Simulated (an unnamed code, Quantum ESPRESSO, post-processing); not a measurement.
# 1T-IrSeTe, 1 layer: response to a perpendicular field, part 5 of 6

How does 1T-IrSeTe, 1 layer respond to a gate-like field without added charge?

Quantum ESPRESSO 7.5; plane-wave DFT, LDA, GBRV ultrasoft pseudopotentials; geometry and cross-check by the unnamed code with PAW datasets.

So far. Step 12 (Electrostatic potential): The slope in the vacuum is 0.300 eV/Å for an applied 0.30 V/Å, as it should be. Step 13 (Band structure: field 0.3 V/Å): Upper empty bands that drop with the field can be states of the vacuum, held by the sawtooth; they depend on the cell's width.

### Step 14. Valence density

The density shows how far the electrons spill into the vacuum.

Input file f0.rho.in:

```
&inputpp
  prefix = 'f0'
  outdir = './out'
  filplot = 'f0.rho.dat'
  plot_num = 0
/
```

On the command line:

```sh
$ OMP_NUM_THREADS=1 mpirun -n 4 pp.x -in f0.rho.in > f0.rho.out
```

Numbers of over 12 decimals in the logs are rounded to 6 here.

The program printed:

```text
[banner, memory and clock lines left out]
Program POST-PROC v.7.5 starts

          URL

     ./out/f0.save/

     IMPORTANT: XC functional enforced from input :
     Exchange-correlation= PZ
                           (   1   1   0   0   0   0   0)
     Any further DFT definition will be discarded
     Please, verify this is what you really want

     negative rho (up, down):  3.220E-01 0.000E+00

     Adding external electric field

     Computed dipole along edir(3) :
        Dipole               -0.0227 Ry au,         -0.0577 Debye
        Dipole field         -0.0002 Ry au,

        Potential amp.        0.0122 Ry
        Total length         36.1065 bohr

     Calling punch_plot, plot_num =   0
     Writing data to file  f0.rho.dat
     Message from routine chdens:
     namelist plot not found or invalid, exiting
```

This step gave:

```
electrons by integration : 27.00 e
```

Mean over planes. Valence density, planar mean against z:

z (Å), valence density, planar mean (e/Å³) and a bar:
```
      4.5       0.00 
      5.0       0.00 
      5.5       0.00 
      6.0       0.00 
      6.5       0.01 
      7.0       0.03 #
      7.5       0.10 ###
      8.0       0.20 ######
      8.5       0.23 #######
      9.0       0.30 #########
      9.5       0.56 ##################
     10.0       0.93 #############################
     10.5       0.95 ##############################
     11.0       0.43 #############
     11.5       0.29 #########
     12.0       0.19 ######
     12.5       0.06 ##
     13.0       0.01 
     13.5       0.00 
     14.0       0.00 
     14.5       0.00 
     15.0       0.00
```

Valence density in the ca plane at fractional y = 0.000, with atoms of Ir within 0.2 Å of it. It is the smooth field of the valence electrons, not physical close to the nuclei.

Values in units of 1e0 e/Å³, 6 rows by 16 columns, each cell a mean:
```
0.0 0.0 0.0 0.0 0.0 0.1 0.6 4.1 1.6 0.1 0.0 0.0 0.0 0.0 0.0 0.0
0.0 0.0 0.0 0.0 0.0 0.1 0.3 0.7 0.4 0.1 0.0 0.0 0.0 0.0 0.0 0.0
0.0 0.0 0.0 0.0 0.0 0.2 0.3 0.2 0.3 0.2 0.0 0.0 0.0 0.0 0.0 0.0
0.0 0.0 0.0 0.0 0.0 0.2 0.3 0.3 0.3 0.1 0.0 0.0 0.0 0.0 0.0 0.0
0.0 0.0 0.0 0.0 0.0 0.1 0.4 1.6 0.6 0.1 0.0 0.0 0.0 0.0 0.0 0.0
0.0 0.0 0.0 0.0 0.0 0.1 0.8 2.5 2.2 0.1 0.0 0.0 0.0 0.0 0.0 0.0
```
Columns run along c (16.0 Å, from fractional 0.14 to 0.94 of the cell), rows up along a (3.8 Å). Atoms in or near the plane, at fractional coordinates: Ir at (0.51, 0.00).

The density integrates to 27.000 electrons, as the 27 of the input ask.

### Step 15. Valence density

Input file f2.rho.in:

```
&inputpp
  prefix = 'f2'
  outdir = './out'
  filplot = 'f2.rho.dat'
  plot_num = 0
/
```

On the command line:

```sh
$ OMP_NUM_THREADS=1 mpirun -n 4 pp.x -in f2.rho.in > f2.rho.out
```

### Step 16. Charge moved by a field of 0.2 V/Å

This step gave:

```
largest charge moved across a plane : 0.001132 e/Å²
dipole step                         : -1.042 eV
```

Table of planar mean by z:

z (Å), planar mean (e/Å³) and a bar from the least value:
```
      2.0    0.00000 ################
      2.5    0.00000 ################
      3.0    0.00000 ################
      3.5    0.00000 ################
      4.0    0.00000 ################
      4.5    0.00001 #################
      5.0    0.00003 #################
      5.5    0.00007 ##################
      6.0    0.00016 ####################
      6.5    0.00034 ########################
      7.0    0.00056 ##############################
      7.5    0.00058 ##############################
      8.0    0.00022 #####################
      8.5    0.00020 #####################
      9.0    0.00012 ###################
      9.5   -0.00009 ##############
     10.0   -0.00002 ################
     10.5   -0.00002 ################
     11.0   -0.00008 ##############
     11.5   -0.00014 #############
     12.0   -0.00059 ##
     12.5   -0.00068 
     13.0   -0.00038 #######
     13.5   -0.00016 #############
     14.0   -0.00006 ###############
     14.5   -0.00002 ################
     15.0   -0.00001 ################
     15.5    0.00000 ################
     16.0    0.00000 ################
     16.5    0.00000 ################
     17.0    0.00000 ################
```

The running integral, electrons below z by z:

```
z (Å)  running integral, electrons below z (e/Å²)
    2                                      2.8e-8
    3                                      2.3e-7
    4                                      1.8e-6
    5                                      1.4e-5
    6                                      9.7e-5
    7                                      4.6e-4
    8                                      9.5e-4
    9                                     0.00112
   10                                     0.00109
   11                                     0.00103
   12                                      7.9e-4
   13                                      1.8e-4
   14                                      2.2e-5
   15                                      2.2e-6
   16                                      2.0e-7
   17                                      1.9e-8
```

### Step 17. Polarisability from the dipole between 0 and 0.1 V/A

Read from the output:

| Item | Value |
| --- | --- |
| change of slope in the vacuum | 0.10000 eV/Å |
| polarisability a cell | 5.196 Å³ |
| sheet polarisability 4πα/A | 5.209 Å |

Table of change of the potential energy, second field less first by z:

z (Å), change of the potential energy, second field less first (eV) and a bar from the least value:
```
        0     -0.350 ######
        1     -0.618 
        2     -0.518 ##
        3     -0.418 #####
        4     -0.318 #######
        5     -0.218 #########
        6     -0.122 ############
        7     -0.042 ##############
        8     -0.006 ##############
        9      0.001 ###############
       10      0.000 ##############
       11      0.003 ###############
       12      0.016 ###############
       13      0.071 ################
       14      0.163 ##################
       15      0.262 #####################
       16      0.362 #######################
       17      0.462 #########################
       18      0.562 ############################
       19      0.662 ##############################
```

### Step 18. Dipole against field

Dipole along the normal, dipole moment against applied field:

| applied field (V/Å) | dipole along the normal, dipole moment (e·Å) |
| --- | --- |
| 0.000 | -0.0120 |
| 0.100 | 0.0241 |
| 0.200 | 0.0602 |
| 0.300 | 0.0964 |

### Step 19. The same in the unnamed code: field 0.1 V/Å

As a check, the same structure is run in the unnamed code.

Level of this step: plane-wave DFT, PBE, unnamed-code PAW (unnamed code).

Input file input.yaml:

```yaml
crystal:
  lattice:
    - [3.8044183351, 0.0, 0.0]
    - [-1.9022091675, 3.2947229248, 0.0]
    - [0.0, 0.0, 19.9028290188]
  atoms:
    - { symbol: Te, position: [0.6666666667, 0.3333333333, 0.4308405978] }
    - { symbol: Ir, position: [0.0, 0.0, 0.508811549] }
    - { symbol: Se, position: [0.3333333333, 0.6666666667, 0.5683828846] }
kpoints:
  mp_grid: { grid: [12, 12, 1] }
hamiltonian:
  xc: pbe
scf:
  occupations: { method: fermi_dirac, width: 0.054 }
  convergence: { dr2_threshold: 1.0e-09 }
efield:
  axis: 3
  dipole_correction: true
  ramp_position: 0.97
  ramp_width: 0.04
  amplitude: 0.1
output:
  write_potential: true
  write_density: true
  volumetric_format: npy
```

On the command line:

```sh
$ dft run input.yaml --threads 4 --pin off --max-ram 8192MiB --backend cpu --events-out ev --progress --plain --runs-dir out
```

The program printed:

```text
[...]
Crystal: 3 atoms, lattice volume = 249.472 Å³
Basis set: ecut = 420 eV, 4879 PW (Γ)
Bands: 30, of which v1, the nominal top of the filled ones, is band 25 counted from 1 (24 counted from 0)
Symmetry: 6 space group operations
[...]
k-points: 19 of 144 (time reversal used)
[...]
SCF iter   1: F=—  HF=-24385.408833 eV  |F-HF|=—  |Δ(HF+E_count)|=         —  Δρ=2.59e-2  dr2=3.86e0  ethr=3.10e-3  p=0.036 e·Å  D=2.61e-2 V/Å  ΔV_dip=-0.52 eV  dr2_dipole=1.35e-1  V_vac-E_F(+/−)=6.65/5.33 eV  ⟨swp⟩=9.3  Hψ=2867  notcnv=0
[...]
SCF iter  11: F=-24384.814501 eV  HF=-24384.814501 eV  |F-HF|=5.97e-10  |Δ(HF+E_count)|=   2.71e-9  Δρ=2.69e-7  dr2=5.59e-10  ethr=2.04e-12  p=0.023 e·Å  D=1.66e-2 V/Å  ΔV_dip=-0.33 eV  dr2_dipole=9.05e-11  V_vac-E_F(+/−)=5.63/4.12 eV  ⟨swp⟩=10.8  Hψ=1943  notcnv=0
SCF 1 converged in 11 iterations: F = -24384.814501 eV  dr2 = 5.59e-10
[...]
WARN: The output density's exchange-correlation potential varies sharply where the density is thin. Do not read a vacuum level from v_tot or v_xc, or from such a field of the output density. On a cell that repeats whose density bears no net charge and no dipole along the vacuum's axis use v_es (v_loc + v_h of the components); under efield.dipole_correction with no amplitude use v_es + v_field, which holds any externa [...]
SCF converged after 11 iterations
Free energy (F): -24384.814501 eV
[...]
Internal energy: -24384.784762 eV  (E = F + TS)
E sigma→0 (E₀):  -24384.799632 eV
Entropy (-TS):   -0.029740 eV (-9.913 meV/atom)
Fermi energy:    -0.116484 eV
Dipole field:    D = 0.016622 V/Å  (p = 0.022916 e·Å, saw-weighted, corrected)
Work function:   not extracted (applied field tilts the vacuum); planar V_es + V_field profile in the machine report
[...]
--- Band table (eV; the first three rows and the last of 19) ---
  k-point 0: bands = [... 21 lower, -1.6492, -0.4718, -0.0455, -0.0455, 3.1746, 3.1746, 3.5807, 4.4576, ... 1 higher]
  k-point 1: bands = [... 21 lower, -1.6370, -0.7559, -0.0092, 0.1063, 2.5686, 3.0233, 3.7975, 4.6922, ... 1 higher]
  k-point 2: bands = [... 21 lower, -1.7826, -0.8326, -0.0141, 0.1677, 1.7053, 2.7559, 4.2016, 5.0523, ... 1 higher]
  k-point 18: bands = [... 21 lower, -2.9877, -1.7355, -0.9324, -0.4498, 1.1330, 2.4149, 5.0083, 6.8198, ... 1 higher]
```

Wall time 5.2 s (4 threads); peak memory 0.59 GiB.

Numbers from this step:

- free energy: -24384.8145 eV
- energy at zero smearing: -24384.7996 eV
- smearing term TS: 0.02974 eV
- Fermi energy: -0.1165 eV
- dipole along the normal: 0.02292 e·Å

At 0.1 V/Å the unnamed code's dipole is 0.0229 e Å against 0.0241 from pw.x, under another functional.

### Step 20. The same in the unnamed code: field -0.1 V/Å

input.yaml, as its differences from the input of step 19:

```diff
@@ -21,3 +21,3 @@
   ramp_width: 0.04
-  amplitude: 0.1
+  amplitude: -0.1
 output:
```

The program printed:

```text
[...]
Crystal: 3 atoms, lattice volume = 249.472 Å³
Basis set: ecut = 420 eV, 4879 PW (Γ)
Bands: 30, of which v1, the nominal top of the filled ones, is band 25 counted from 1 (24 counted from 0)
Symmetry: 6 space group operations
[...]
k-points: 19 of 144 (time reversal used)
[...]
k-point 0: bands = [... 21 lower, -1.6342, -0.5017, -0.0544, -0.0544, 3.1674, 3.1674, 3.7141, 4.2952, ... 1 higher]
  k-point 1: bands = [... 21 lower, -1.6261, -0.7693, -0.0181, 0.0853, 2.5595, 3.0160, 3.9894, 4.4225, ... 1 higher]
  k-point 2: bands = [... 21 lower, -1.7836, -0.8283, -0.0228, 0.1437, 1.6953, 2.7487, 4.4493, 4.7296, ... 1 higher]
  k-point 18: bands = [... 21 lower, -2.9937, -1.7478, -0.9340, -0.4628, 1.1329, 2.4029, 5.0307, 6.8828, ... 1 higher]
[key lines of the parts left out:]
SCF converged after 11 iterations
Free energy (F): -24384.817139 eV
Fermi energy:    -0.128483 eV
Dipole field:    D = -0.035762 V/Å  (p = -0.049303 e·Å, saw-weighted, corrected)
```

Elapsed: 5.2 s, on 4 threads; peak memory 0.6 GiB; 20 s of CPU time.

Numbers from this step:

| Item | Value |
| --- | --- |
| free energy | -24384.8171 eV |
| energy at zero smearing | -24384.8022 eV |
| smearing term TS | 0.02997 eV |
| Fermi energy | -0.1285 eV |
| dipole along the normal | -0.04930 e·Å |

### Step 21. Dipole against field, the unnamed code

Dipole along the normal, dipole moment against applied field:

| applied field (V/Å) | dipole along the normal, dipole moment (e·Å) |
| --- | --- |
| -0.1000 | -0.0493 |
| 0.0000 | -0.0131 |
| 0.1000 | 0.0229 |

(Continued in part 6 of 6.)

[Logs are printed without paths, hosts, clocks, repeated set-up lines and the standing remarks that a program may print on its own settings, such as how far it seeks lower states.]

[Hosts, paths, dates, database ids (printed as entryN), source tags and the programs' standing remarks are cut or masked in the printed files.]

[Maps of the electrostatic potential energy from the unnamed code leave out the sawtooth potential of an applied field or a dipole correction, so their vacuum need not be flat; planar profiles and work functions include it.]
